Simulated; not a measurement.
# From HSE06 to G0W0: PtS2 (1T monolayer)

Wanted: the fundamental gap of PtS2 (1T monolayer) with a many-body correction, and what it costs.

Method: HSE06, then G0W0 on it, plane waves, PAW, in the unnamed code.

## 1. Starting point

The cell holds 3 atoms: 1 Pt and 2 S. Its edges and angles: a = 3.538 Å, b = 3.538 Å, c = 28.100 Å, α = 90.0°, β = 90.0°, γ = 120.0°. Vacuum lies along c.

Coordinates:

```cif
data_structure
_symmetry_space_group_name_H-M 'P 1'
_symmetry_Int_Tables_number 1
_cell_length_a 3.5380
_cell_length_b 3.5380
_cell_length_c 28.1000
_cell_angle_alpha 90.000
_cell_angle_beta 90.000
_cell_angle_gamma 120.000
_cell_volume 304.61
loop_
_atom_site_label
_atom_site_type_symbol
_atom_site_fract_x
_atom_site_fract_y
_atom_site_fract_z
_atom_site_occupancy
Pt1 Pt 0.00000 0.00000 0.50000 1
S2 S 0.33333 0.66667 0.54323 1
S3 S 0.66667 0.33333 0.45677 1
```

The structure was relaxed with PBEsol. The runs that relaxed it are not among those shown. Spin-orbit coupling is left out unless a step names it. The Coulomb interaction is cut off across the vacuum.

## 2. HSE06 levels on the mesh and at the corners of the zone

The screened hybrid is the usual rung above semilocal functionals: a quarter of exact exchange, cut off beyond a few ångström.

This step: DFT, HSE06, plane waves, PAW; PAW set soft_1.

Contents of input.yaml:

```yaml
crystal:
  lattice:
    - [3.5379929514, 0.0, 0.0]
    - [-1.7689964757, 3.0639917743, 0.0]
    - [0.0, 0.0, 28.1]
  atoms:
    - { symbol: Pt, position: [0.0, 0.0, 0.5] }
    - { symbol: S, position: [0.3333333333, 0.6666666667, 0.5432342629] }
    - { symbol: S, position: [0.6666666667, 0.3333333333, 0.4567657371] }
  periodic: [true, true, false]
kpoints:
  mp_grid: { grid: [6, 6, 1] }
  band_path:
    path:
      - [0.0, 0.0, 0.0]
      - [0.5, 0.0, 0.0]
      - [0.3333333333, 0.3333333333, 0.0]
      - [0.1666666667, 0.1666666667, 0.0]
      - [0.25, 0.0, 0.0]
      - [0.2, 0.0, 0.0]
    npoints: 1
hamiltonian:
  xc: hse06
  pseudopotentials: { kind: paw, paw: { folder: soft_1 } }
scf:
  occupations: { method: fixed }
  n_extra_bands: 5
  convergence: { dr2_threshold: 1.0e-10 }
output:
  eigenvalues: true
  write_density: true
  write_potential: true
  elf: true
  volumetric_format: npy
```

Command:

```sh
dft run input.yaml --threads 8 --pin off --max-ram 17510MiB --backend cpu --events-out ev --progress --plain --runs-dir out
```

Numbers of over 12 decimals in the logs are rounded to 6 here.

The log of the run:

```text
scf.n_extra_bands = 5 over 15 filled bands (N_el = 30.0): the run solves 20 bands
Engine: dft, x86_64-unknown-linux-gnu
Pseudopotentials: kind: paw
Pseudopotential: Pt, paw, valence charge 18, recommended cutoff 420 eV (normal), soft_1/Pt.paw
Pseudopotential: S, paw, valence charge 6, recommended cutoff 420 eV (normal), soft_1/S.paw
Functional definition: HSE06
  parameter a = 0.25
  parameter omega = 0.11/bohr
  exchange = pbe_x - a*pbe_x_sr(omega) + a*exact_x_sr(omega)
  correlation = pbe_c
davidson cushion auto → on  (no smearing: the cushion is to keep the highest requested band from converging to the state above it; pin scf.eigensolver.cushion to override)
Crystal: 3 atoms, lattice volume = 304.615 Å³
Basis set: ecut = 420 eV, 5919 PW (Γ)
Bands: 20, of which v1, the nominal top of the filled ones, is band 15 counted from 1 (14 counted from 0)
Symmetry: 12 space group operations
Space group: P-3m1 (ITA 164), of the structure as read, at distance tolerance 6.7e-5 Å
k-points: 7 of 36
Non-local potential: Pt, projectors of the file, l = 0: 3, l = 1: 2, l = 2: 2, l = 3: 1
Non-local potential: S, projectors of the file, l = 0: 2, l = 1: 2, l = 2: 1
PAW form: soft (Blöchl's): semilocal exchange-correlation on the pseudo side does not see the compensation charge
PAW frozen core: Pt, regenerated for the run's functional, and the local potential with it (the file was generated under x = pbe(κ = 0.804, μ = 0.219515), c = pbe(β = 0.066725))
PAW frozen core: S, regenerated for the run's functional, and the local potential with it (the file was generated under x = pbe(κ = 0.804, μ = 0.219515), c = pbe(β = 0.066725))
PAW one-centre angular grid: Pt, 590 points (default); XC on 64 Gauss nodes
PAW one-centre angular grid: S, 110 points (default); XC on 64 Gauss nodes
Initial density: superposition of atomic densities (neutral atoms: chi_scale 0, normalization atom)
Initial wavefunctions: pseudopotential atomic-orbital guess
Functional: x = pbe(κ = 0.804, μ = 0.219515), c = pbe(β = 0.066725), warm-up for x = pbe(κ = 0.804, μ = 0.219515) + 0.25 (exact − pbe) at short range (hse, ω = 0.207870 Å⁻¹), c = pbe(β = 0.066725); HSE06 as pw.x's `hse` composes it (authors' and Libxc's form: `xc: wpbeh`)
iter 1 solved again at ethr=2.50e-2 eV; its pass at ethr=1.00e-1 eV (dr2=7.49e0 eV) is discarded
SCF iter   1: F=—  HF=-14331.327190 eV  |F-HF|=—  |Δ(HF+E_count)|=         —  Δρ=4.44e-2  dr2=7.42e0  ethr=2.50e-2  ⟨swp⟩=3.1  Hψ=826  notcnv=0
preconditioner: auto → none  [insulator: Δε(μ)=2.003 eV  Ē_g=9.945 eV  n_scr=16 (ndim 8)  ℏωp=10.0 eV  f_vac=0.776]
SCF iter   2: F=—  HF=-14332.440873 eV  |F-HF|=—  |Δ(HF+E_count)|=    1.11e0  Δρ=4.43e-2  dr2=1.21e1  ethr=2.47e-2  ⟨swp⟩=3.9  Hψ=416  notcnv=0  defer=2
iter 3 solved again at ethr=2.01e-3 eV; its pass at ethr=2.47e-2 eV (dr2=6.03e-1 eV) is discarded
SCF iter   3: F=—  HF=-14330.016363 eV  |F-HF|=—  |Δ(HF+E_count)|=    2.42e0  Δρ=1.28e-2  dr2=5.86e-1  ethr=2.01e-3  ⟨swp⟩=4.0  Hψ=671  notcnv=0  defer=4
SCF iter   4: F=—  HF=-14329.946081 eV  |F-HF|=—  |Δ(HF+E_count)|=   7.03e-2  Δρ=4.70e-3  dr2=1.02e-1  ethr=1.95e-3  ⟨swp⟩=3.6  Hψ=376  notcnv=0
SCF iter   5: F=—  HF=-14329.927288 eV  |F-HF|=—  |Δ(HF+E_count)|=   1.88e-2  Δρ=1.67e-3  dr2=1.53e-2  ethr=3.39e-4  ⟨swp⟩=3.7  Hψ=339  notcnv=0  defer=7
SCF iter   6: F=—  HF=-14329.924947 eV  |F-HF|=—  |Δ(HF+E_count)|=   2.34e-3  Δρ=3.06e-4  dr2=5.60e-4  ethr=5.11e-5  ⟨swp⟩=4.3  Hψ=410  notcnv=0
SCF iter   7: F=-14329.924836 eV  HF=-14329.924856 eV  |F-HF|=1.94e-5  |Δ(HF+E_count)|=   9.14e-5  Δρ=7.66e-5  dr2=2.41e-5  ethr=1.87e-6  ⟨swp⟩=4.6  Hψ=415  notcnv=0  defer=2
SCF 1 stopped early in 7 iterations: F = -14329.924836 eV  dr2 = 2.41e-5
  greatest PAW one-centre occupation: 1.000 electrons in one spin orbital (limit 2), on the Pt atom at site 0 (counted from 0), in its partial waves of l = 0
Initial density: handed on by an earlier stage of this run
Initial wavefunctions: those handed on with the density
Functional: x = pbe(κ = 0.804, μ = 0.219515) + 0.25 (exact − pbe) at short range (hse, ω = 0.207870 Å⁻¹), c = pbe(β = 0.066725); HSE06 as pw.x's `hse` composes it (authors' and Libxc's form: `xc: wpbeh`)
Exchange kernel: α = 0.2500, screened, ω = 0.2079 Å⁻¹, Wigner–Seitz truncation, v(0) = 1046.1531 eV·Å³, q-mesh 6×6×1, nearest image of the exchange supercell L = 21.23 Å, pair-density grid 18×18×125, without the augmentation charges, whose exchange is taken in its separable form by FFT convolution over the k-point mesh (sized by the pseudopotential files, 24×24×192 at the most), smooth part of the exact exchange by density-matrix convolution
Frozen-core exchange: fock
SCF iter   1: F=—  HF=-14333.131058 eV  |F-HF|=—  |Δ(HF+E_count)|=         —  Δρ=2.97e-3  dr2=1.51e-2  ethr=8.04e-7  ⟨swp⟩=14.1  Hψ=910  notcnv=1
preconditioner: auto → none  [insulator: Δε(μ)=2.883 eV  Ē_g=11.582 eV  n_scr=16 (ndim 8)  ℏωp=10.0 eV  f_vac=0.780]
[...]
SCF iter   7: F=—  HF=-14333.139229 eV  |F-HF|=—  |Δ(HF+E_count)|=   5.61e-4  Δρ=1.79e-4  dr2=1.12e-4  ethr=1.82e-8  ⟨swp⟩=6.7  Hψ=623  notcnv=0  defer=8
SCF iter   8: F=-14333.139203 eV  HF=-14333.139203 eV  |F-HF|=2.17e-7  |Δ(HF+E_count)|=   2.61e-5  Δρ=1.46e-5  dr2=5.26e-6  ethr=1.82e-8  ⟨swp⟩=4.7  Hψ=483  notcnv=0
SCF 2 stopped early in 8 iterations: F = -14333.139203 eV  dr2 = 5.26e-6
hybrid outer 1: dexx = +1.632e-2 eV, tail = 4.51e-5 eV
Exchange kernel: α = 0.2500, screened, ω = 0.2079 Å⁻¹, Wigner–Seitz truncation, v(0) = 1046.1531 eV·Å³, q-mesh 6×6×1, nearest image of the exchange supercell L = 21.23 Å, pair-density grid 18×18×125, without the augmentation charges, whose exchange is taken in its separable form by FFT convolution over the k-point mesh (sized by the pseudopotential files, 24×24×192 at the most), smooth part of the exact exchange by density-matrix convolution
Frozen-core exchange: fock
SCF iter   1: F=—  HF=-14333.139264 eV  |F-HF|=—  |Δ(HF+E_count)|=         —  Δρ=4.83e-5  dr2=3.81e-6  ethr=7.52e-7  ⟨swp⟩=4.1  Hψ=365  notcnv=0
preconditioner: auto → none  [insulator: Δε(μ)=2.954 eV  Ē_g=11.610 eV  n_scr=16 (ndim 8)  ℏωp=10.0 eV  f_vac=0.781]
iter 2 solved again at ethr=3.35e-10 eV; its pass at ethr=9.94e-9 eV (dr2=1.01e-7 eV) is discarded
SCF iter   2: F=—  HF=-14333.139264 eV  |F-HF|=—  |Δ(HF+E_count)|=   5.37e-7  Δρ=1.18e-5  dr2=2.56e-7  ethr=3.35e-10  ⟨swp⟩=4.3  Hψ=794  notcnv=0  defer=3
SCF iter   3: F=—  HF=-14333.139265 eV  |F-HF|=—  |Δ(HF+E_count)|=   9.55e-7  Δρ=5.45e-6  dr2=8.19e-8  ethr=3.30e-10  ⟨swp⟩=5.1  Hψ=490  notcnv=0  defer=10
SCF iter   4: F=—  HF=-14333.139265 eV  |F-HF|=—  |Δ(HF+E_count)|=   1.92e-8  Δρ=5.76e-7  dr2=7.51e-9  ethr=2.40e-10  ⟨swp⟩=3.0  Hψ=321  notcnv=0  defer=4
SCF iter   5: F=—  HF=-14333.139265 eV  |F-HF|=—  |Δ(HF+E_count)|=   3.40e-8  Δρ=1.33e-6  dr2=4.99e-9  ethr=3.90e-12  ⟨swp⟩=6.1  Hψ=587  notcnv=0  defer=13
SCF iter   6: F=—  HF=-14333.139265 eV  |F-HF|=—  |Δ(HF+E_count)|=   1.24e-9  Δρ=5.82e-8  dr2=2.09e-10  ethr=3.90e-12  ⟨swp⟩=4.0  Hψ=428  notcnv=0  defer=6
SCF iter   7: F=-14333.139265 eV  HF=-14333.139265 eV  |F-HF|=2.55e-11  |Δ(HF+E_count)|=   1.37e-9  Δρ=2.05e-7  dr2=7.19e-11  ethr=1.90e-12 (applied; sched 1.00e-12)  ⟨swp⟩=8.4  Hψ=492  notcnv=0
SCF 3 converged in 7 iterations: F = -14333.139265 eV  dr2 = 7.19e-11
hybrid outer 2: dexx = +1.664e-6 eV, tail = 3.21e-8 eV, Δε = 3.55e-3 eV (about 9.50e-5 eV left of the loop's levels)
NSCF: frozen V_eff on 6 k-points
WARN: The output density's exchange-correlation potential varies sharply where the density is thin. Do not read a vacuum level from v_tot or v_xc, or from such a field of the output density. On a cell that repeats whose density bears no net charge and no dipole along the vacuum's axis use v_es (v_loc + v_h of the components); under efield.dipole_correction with no amplitude use v_es + v_field, which holds any externa [...]
hybrid SCF converged: 2 outer / 15 inner (+7 warm-up), last move |dexx| = 1.66e-6 eV, tail = 3.21e-8 eV
Stability not checked: this state was not tested for a lower state beside it, because the functional holds exact exchange (a hybrid, or Hartree-Fock), whose exchange loop this test does not read (fock_operator; see scf.lower_state_search)
Free energy (F): -14333.139265 eV
Frozen-core exchange: fock
Harris-Foulkes:  -14333.139265 eV  (|F-HF|=2.55e-11)
Internal energy: -14333.139265 eV  (E = F + TS)
E sigma→0 (E₀):  -14333.139265 eV
Fermi energy:    -7.015288 eV
--- Per-component energies (eV) ---
  E_band       = -868.431308
  E_kinetic    = 805.340010
  E_local      = -47231.405487  (includes V_loc(G=0)·N_el)
  E_nonlocal   = 272.434323
  E_hartree    = 23057.726981
  E_xc         = -328.220902
  E_vxc        = -347.637516  (∫ρ·V_xc dr)
  E_exx        = -86.206706  (= α·E_x^exact, valence–valence)
  E_paw        = -10697.944618  (= ΣΔE_a)
  E_vpaw       = -310.204983  (= ΣTr[D̂ρ^β])
  E_aug_tail   = 0.001105  (compensation charges beyond the density's cutoff)
  E_ewald      = 19877.350865
  E_core_change = -2.214837  (= ΣΔE_core)
  E_smearing   = -0.000000  (= −TS)
  E_closure    = -0.000000  (closes the sum)
  Σ components = -14333.139265   (vs F -14333.139265, Δ=-7.28e-12)
--- Band table (eV; the first three rows and the last of 7) ---
  k-point 0: bands = [... 11 lower, -8.1199, -7.6342, -7.1797, -7.1797, -2.7388, -2.7388, -0.6489, -0.4046, ... 1 higher]
  k-point 1: bands = [... 11 lower, -9.0593, -7.2144, -7.2007, -7.1652, -4.0608, -3.0941, -0.0438, 0.0893, ... 1 higher]
  k-point 2: bands = [... 11 lower, -9.5776, -8.3900, -8.0548, -7.5362, -3.9198, -3.1168, -0.1604, 1.3501, ... 1 higher]
  k-point 6: bands = [... 11 lower, -10.3190, -9.4204, -8.0844, -8.0844, -3.8797, -3.8797, 1.3138, 3.1468, ... 1 higher]
  the weakly bound empty levels are not read free of the cell's end (exact_exchange)
```

The job ended after 25 s (8 threads of INTEL XEON PLATINUM 8581C at 2.10GHz (Emerald Rapids), shared host; peak memory 3.7 GiB).

The column dr2 measures how far the density is from self-consistency, as an energy; F and HF (Harris–Foulkes) agree once it is small.

Numbers from this step:

```
gap                             : 2.671 eV
valence top at                  : k = (0.167, 0.167, 0.000)
conduction bottom at            : k = (0.250, 0.000, 0.000)
least direct gap                : 2.830 eV
cell height                     : 28.1 Å
thickness between outer atoms   : 2.430 Å
ionisation potential (top face) : 7.015 eV
electron affinity (top face)    : 4.344 eV
exact-exchange fraction         : 0.25
```

The gap is indirect, with the least direct gap 0.16 eV higher.

Valence density in the ca plane at fractional y = 0.000, with atoms of Pt within 0.2 Å of it. It is the smooth field of the valence electrons, not physical close to the nuclei.

Ten steps, logarithmic in the rise over the least value, from '0' (0 e/Å³) to '9' (11 e/Å³), each cell a mean:
```
00000000000000000001247998631000000000000000
00000000000000000001235776421000000000000000
00000000000000000011233443322100000000000000
00000000000000000012333222332210000000000000
00000000000000000012332222332210000000000000
00000000000000000012233333332110000000000000
00000000000000000001234554321100000000000000
00000000000000000001246887521000000000000000
00000000000000000001248999631000000000000000
```
Columns run along c (16.0 Å, from fractional 0.19 to 0.76 of the cell), rows up along a (3.5 Å). Atoms in or near the plane, at fractional coordinates: Pt at (0.50, 0.00).

Electrostatic potential energy in the ca plane at fractional y = 0.000, with atoms of Pt within 0.2 Å of it. With pseudopotentials it is smooth inside the atoms' cores, unlike the true potential.

Ten even steps from '0' (-51 eV) to '9' (0 eV), each cell a mean:
```
99999999999999999999960000389999999999999999
99999999999999999999984102789999999999999999
99999999999999999999988777889999999999999999
99999999999999999998888998888999999999999999
99999999999999999998888998888999999999999999
99999999999999999999888888888999999999999999
99999999999999999999987446899999999999999999
99999999999999999999971000589999999999999999
99999999999999999999860000289999999999999999
```
Columns run along c (16.0 Å, from fractional 0.19 to 0.76 of the cell; values clipped at the 3rd and 97th percentile), rows up along a (3.5 Å). Atoms in or near the plane, at fractional coordinates: Pt at (0.50, 0.00).

(Part 1 of 2 ends here.)

[Paths, hosts, dates, memory and timing lines, banners, echoed tables and standing remarks are left out of the program output.]

[Logs are printed without paths, hosts, clocks, repeated set-up lines and the standing remarks that a program may print on its own settings, such as how far it seeks lower states.]

[Runs of the session that timed out or met a known fault of the program may be left out.]

[Cells called generated may have been cut or substituted from an entry of the Crystallography Open Database or the Materials Project.]

[Hosts, paths, dates, database ids (printed as entryN), source tags and the programs' standing remarks are cut or masked in the printed files.]
